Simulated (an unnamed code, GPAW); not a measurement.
# STM contrast on Br/Cr(110), part 2 of 3

What would a tunnelling microscope show on Br/Cr(110)?

GPAW 26.7.0 and the unnamed code; unnamed-code plane waves; slab in vacuum with a dipole correction, relaxation; PAW set soft_1 (the session's first sound run).

So far, upper work function (eV): step 2 (relaxation) 4.08.

## Step 3: Plane waves, PBE

With the geometry fixed, the planar mean of the potential gives the vacuum level on each side.

This step: GPAW, PAW setups; slab in vacuum (GPAW 26.7.0).

Input file run.py:

```python
import json
import numpy as np
from ase import Atoms
from ase.dft.stm import STM
from gpaw import GPAW, PW

slab = Atoms(
    ['Cr', 'Cr', 'Cr', 'Cr', 'Cr', 'Cr', 'Cr', 'Cr', 'Cr', 'Cr', 'Cr', 'Cr', 'Cr', 'Cr', 'Cr', 'Cr', 'Br'],
    positions=[
        [0.00000, 0.00000, 9.00000],
        [2.03647, 0.00000, 11.03647],
        [0.00000, 0.00000, 13.02673],
        [2.05588, -0.00000, 14.99309],
        [2.03647, 1.44000, 9.00000],
        [4.07294, 1.44000, 11.03647],
        [2.03647, 1.44000, 13.06468],
        [4.07294, 1.41014, 14.94037],
        [2.03647, -1.44000, 9.00000],
        [4.07294, -1.44000, 11.03647],
        [2.03647, -1.44000, 13.06468],
        [4.07294, -1.41014, 14.94037],
        [4.07294, 0.00000, 9.00000],
        [6.10940, -0.00000, 11.03647],
        [4.07294, 0.00000, 13.01214],
        [6.08999, -0.00000, 14.99309],
        [0.00000, 0.00000, 16.94669]],
    cell=[[4.07294, -2.88, 0.0], [4.07294, 2.88, 0.0], [0.0, 0.0, 26.41637]],
    pbc=[True, True, False])

slab.calc = GPAW(mode=PW(400), xc='PBE', kpts={'size': (7, 7, 1), 'gamma': True},
                 occupations={'name': 'fermi-dirac', 'width': 0.1}, nbands='160%',
                 convergence={'density': 1e-05}, maxiter=200,
                 poissonsolver={'dipolelayer': 'xy'},
                 symmetry={'tolerance': 1e-3}, txt='slab.txt')
result = {}
energy = slab.get_potential_energy()
fermi = slab.calc.get_fermi_level()
v = slab.calc.get_electrostatic_potential().mean((0, 1)) - fermi
n = slab.calc.get_pseudo_density().mean((0, 1))
L = slab.cell[2, 2]
z = np.arange(len(v)) * L / len(v)
low, high = slab.positions[:, 2].min(), slab.positions[:, 2].max()
below, above = np.interp([low - 6.8, high + 6.8], z, v)
slopes = [np.interp(x, z, np.gradient(v, z)) for x in (low - 6.8, high + 6.8)]
eps = np.array([[slab.calc.get_eigenvalues(k, s) for k in range(len(slab.calc.get_ibz_k_points()))]
                for s in range(slab.calc.get_number_of_spins())]) - fermi
top, bottom = eps[eps < 0].max(), eps[eps > 0].min()
dipole = slab.get_dipole_moment()[2]
print(f'energy {energy:.4f} eV, Fermi level {fermi:.4f} eV, dipole {dipole:.5f} e A')
print(f'potential 6.8 A off the faces, from the Fermi level: lower {below:.4f} eV, upper {above:.4f} eV')
print(f'slope of the potential there: lower {slopes[0]:.5f}, upper {slopes[1]:.5f} eV/A')
print(f'nearest levels on the mesh: {top:.4f} and {bottom:.4f} eV')
print('magnetic moment', round(slab.get_magnetic_moment(), 3))
result.update(energy=energy, fermi=fermi, dipole=dipole, below=below, above=above, slopes=slopes, edges=[top, bottom],
              z=z.tolist(), v=v.tolist(), n=n.tolist(), positions=slab.positions.tolist(),
              forces=slab.get_forces(apply_constraint=False).tolist(), moments=slab.get_magnetic_moments().tolist())

# Images need the states of the whole zone, up to time reversal
slab.calc = slab.calc.fixed_density(symmetry={'point_group': False}, txt='states.txt', nbands='280%',
                                    convergence={'bands': 'CBM+2.3'})
stm = STM(slab)
result['stm'] = []
for bias in [-1.5, 2.0]:
    height = high + 3.0
    current = stm.get_averaged_current(bias, height)
    x, y, h = stm.scan(bias, current)
    i, f = divmod(height / L * stm.ldos.shape[2], 1)
    I = abs((1 - f) * stm.ldos[:, :, int(i)] + f * stm.ldos[:, :, int(i) + 1])
    print(f'bias {bias} V: mean current at 3.0 A {current:.4e}, corrugation {np.ptp(h):.4f} A')
    result['stm'].append(dict(bias=bias, current=current, h=(h - high).tolist(), I=I.tolist()))
json.dump(result, open('result.json', 'w'))
```

Command:

```
OMP_NUM_THREADS=1 OPENBLAS_NUM_THREADS=1 python run.py
```

This run has no spin polarisation, although Cr can carry a moment.

Numbers from this step:

```yaml
dipole_along_the_normal: 0.1017 e·Å
levels_nearest_the_fermi_level_on_the_mesh: -0.01436, 0.03220 eV from the Fermi level
upper_work_function: 4.102 eV
lower_work_function: 4.869 eV
corrugation_minus_1p5: 0.9438 Å
corrugation_2: 0.9434 Å
```

The electrostatic potential energy of an electron (without an applied field's), less the Fermi level, planar mean oscillates, so the rows of the table below give means over windows of 2.01 Å about each position, cut where the curve ends. Its maxima inside the range that stand out by 2 % of the span (Å: eV): 10.0: -1.84, 12.0: -2.27, 14.1: -3.03, 16.2: -0.263. Its minima: 9.0: -22.0, 11.0: -22.2, 13.0: -22.2, 15.0: -22.0, 16.9: -5.00.

Table of electrostatic potential energy of an electron (without an applied field's), less the Fermi level, planar mean by z; means over each step:

z (Å), electrostatic potential energy of an electron (without an applied field's), less the Fermi level, planar mean (eV) and a bar from the least value:
```
     1.00        4.8 ##############################
     3.01        4.9 ##############################
     5.02        4.9 ##############################
     7.03        3.8 ############################
     9.04      -10.7 #
    11.05      -11.0 
    13.06      -11.2 
    15.07      -10.9 
    17.08       -1.0 ###################
    19.09        4.0 ############################
    21.10        4.1 #############################
    23.11        4.1 #############################
    25.12        4.1 #############################
```

The pseudo valence density, planar mean oscillates, so the rows of the table below give means over windows of 1.9 Å about each position, cut where the curve ends. Its maxima inside the range that stand out by 2 % of the span (Å: e/Å³): 9.1: 0.770, 11.0: 0.774, 13.1: 0.769, 15.0: 0.800, 16.5: 0.204. Its minima: 9.9: 0.321, 12.0: 0.326, 13.9: 0.364, 16.1: 0.187.

Table of pseudo valence density, planar mean by z; means over each step:

| z (Å) | pseudo valence density, planar mean (e/Å³) |
| --- | --- |
| 2.85 | 1.5e-6 |
| 4.75 | 1.4e-4 |
| 6.65 | 0.0129 |
| 8.55 | 0.424 |
| 10.45 | 0.501 |
| 12.35 | 0.505 |
| 14.25 | 0.532 |
| 16.15 | 0.268 |
| 18.05 | 0.0668 |
| 19.95 | 3.2e-4 |
| 21.85 | 1.2e-6 |

Tip height over the top atom over a1 and a2. Sample bias -1.5 V, constant current at the mean current 3.0 Å over the top atom.

Values in Å, 12 rows by 16 columns, each cell a mean:
```
3.40 3.39 3.33 3.27 3.14 3.03 2.87 2.76 2.69 2.74 2.87 3.00 3.15 3.25 3.33 3.37
3.33 3.32 3.29 3.22 3.10 3.00 2.84 2.73 2.66 2.68 2.79 2.90 3.05 3.15 3.26 3.30
3.20 3.21 3.17 3.12 3.03 2.92 2.77 2.67 2.62 2.62 2.69 2.78 2.90 3.01 3.11 3.17
3.03 3.04 3.02 2.97 2.88 2.79 2.67 2.60 2.56 2.56 2.60 2.66 2.76 2.84 2.93 2.98
2.84 2.85 2.83 2.79 2.72 2.65 2.57 2.53 2.51 2.51 2.54 2.58 2.64 2.69 2.76 2.80
2.71 2.71 2.69 2.66 2.61 2.57 2.52 2.49 2.48 2.49 2.53 2.56 2.61 2.65 2.68 2.70
2.75 2.72 2.68 2.64 2.59 2.55 2.52 2.50 2.49 2.51 2.56 2.62 2.68 2.72 2.76 2.77
2.92 2.88 2.81 2.74 2.66 2.60 2.55 2.53 2.54 2.58 2.66 2.74 2.84 2.90 2.94 2.95
3.11 3.07 2.99 2.90 2.78 2.70 2.62 2.58 2.60 2.66 2.78 2.88 3.00 3.07 3.11 3.12
3.27 3.23 3.15 3.06 2.92 2.82 2.70 2.64 2.66 2.73 2.87 3.00 3.12 3.20 3.26 3.28
3.36 3.33 3.27 3.18 3.05 2.92 2.78 2.70 2.69 2.78 2.93 3.05 3.18 3.27 3.33 3.37
3.41 3.39 3.33 3.26 3.12 2.99 2.84 2.74 2.71 2.78 2.92 3.05 3.19 3.29 3.36 3.40
```
Columns: a1 from 0 to 0.958; rows upwards: a2 from 0 to 0.958.

Local density of states summed over the bias window over a1 and a2. Sample bias -1.5 V, constant height 3.0 Å over the top atom.

Ten even steps from '_' (0.42 × 1e-5 arbitrary) to '@' (4.40 × 1e-5 arbitrary):
```
@@@@%%##**++==--::....________....::--==**##%%@@
@@%%%%##**++==--::....________....::--==++**##%%
######****==--::::....________....::::--==++**##
********++==--::....____________....::::--==++**
++++++====----::....______________....::::--====
======------::....__________________....::::----
::----::::::......____________________....::::::
::::::::........________________________........
............______________________________......
........________________________________________
________________________________________________
________________________________________________
________________________________________________
..________________________________________......
........______________________________..........
::........________________________........::::::
::::::::....____________________......::::::----
==----::::....__________________....::------====
++====--::::....______________....::----====++++
****++==--::::....____________....::--==++******
####**++==--::::....________....::::--==****####
@@%%##**++==--::....________....::--==++**##%%%%
@@@@%%##**==--::....________....::--==++**##%%@@
@@@@@@##**++==::::....______....::::==++**##@@@@
```
Columns: a1 from 0 to 0.958; rows upwards: a2 from 0 to 0.958.

Tip height over the top atom over a1 and a2. Sample bias 2 V, constant current at the mean current 3.0 Å over the top atom.

Ten even steps from '_' (2.44 Å) to '@' (3.38 Å):
```
@@@@@@@@@@%%####**++==------====++**##%%%%@@@@@@
@@@@@@@@@@%%####**++==--------==++**####%%%%@@@@
@@@@@@@@%%%%####**++==----::----==++**####%%%%@@
@@@@@@%%%%%%##****++==--::::::--====++**####%%%%
%%%%%%%%%%####**++====--::::::::--==++****####%%
############****++==--::::....::::--==++++**####
**######******++====--::........::::--====++****
**********++++====--::....______..::::--====++++
++++++++++======--::::..__________..::::----====
============----::::..____________....::::----==
------------::::....______________....::::::----
--------::::::....______________....::::::------
------::::::....______________....::::----------
====----::::....____________..::::----==========
++====----::::..__________..::::--======++++++++
**++++====--::::..______....::--====++++********
******++====--::::........::--====++******######
######**++++==--::::....::::--==++****##########
%%%%####****++==--::::::::--====++**####%%%%%%%%
@@%%%%####**++====--::::::--==++****##%%%%%%@@@@
@@@@%%%%####**++==----::----==++**####%%%%@@@@@@
@@@@@@%%%%####**++==--------==++**####%%@@@@@@@@
@@@@@@@@%%%%##**++====------==++**####%%@@@@@@@@
@@@@@@@@@@%%##****++==------==++****##%%@@@@@@@@
```
Columns: a1 from 0 to 0.958; rows upwards: a2 from 0 to 0.958.

Local density of states summed over the bias window over a1 and a2. Sample bias 2 V, constant height 3.0 Å over the top atom.

Ten even steps from '_' (0.45 × 1e-4 arbitrary) to '@' (2.39 × 1e-4 arbitrary):
```
@@@@@@%%##**++==--::..........::::--==++##%%%%@@
@@@@%%%%##**++==--::............::--==++**##%%%%
%%%%%%####**++==--::............::::--==++**##%%
########**++==----::....______....::::--==++**##
********++++==--::::....________....::::--==++++
++++++++====----::....____________....::::--====
========------::::....______________....::::----
----------::::::....__________________....::::::
::::::::::::......______________________......::
................__________________________......
............______________________________......
........__________________________________......
........______________________________..........
........__________________________..............
::::......______________________......::::::::::
--::::::....__________________....::::::--------
==----::::....______________....::::------======
++====--::::....____________....::----====++++++
**++++==--::::....________....::::--==++++******
####**++==--::::....______....::----==++**######
%%%%##**++==--::::............::--==++**####%%%%
@@%%%%##**++==--::............::--==++**##%%%%@@
@@@@%%%%##++==--::::..........::--==++**##%%@@@@
@@@@@@%%##**++==--::..........::--==++**##%%@@@@
```
Columns: a1 from 0 to 0.958; rows upwards: a2 from 0 to 0.958.

[end of part 2 of 3]

[Logs are printed without paths, hosts, clocks, repeated set-up lines and the standing remarks that a program may print on its own settings, such as how far it seeks lower states.]

[Hosts, paths, dates, database ids (printed as entryN), source tags and the programs' standing remarks are cut or masked in the printed files.]
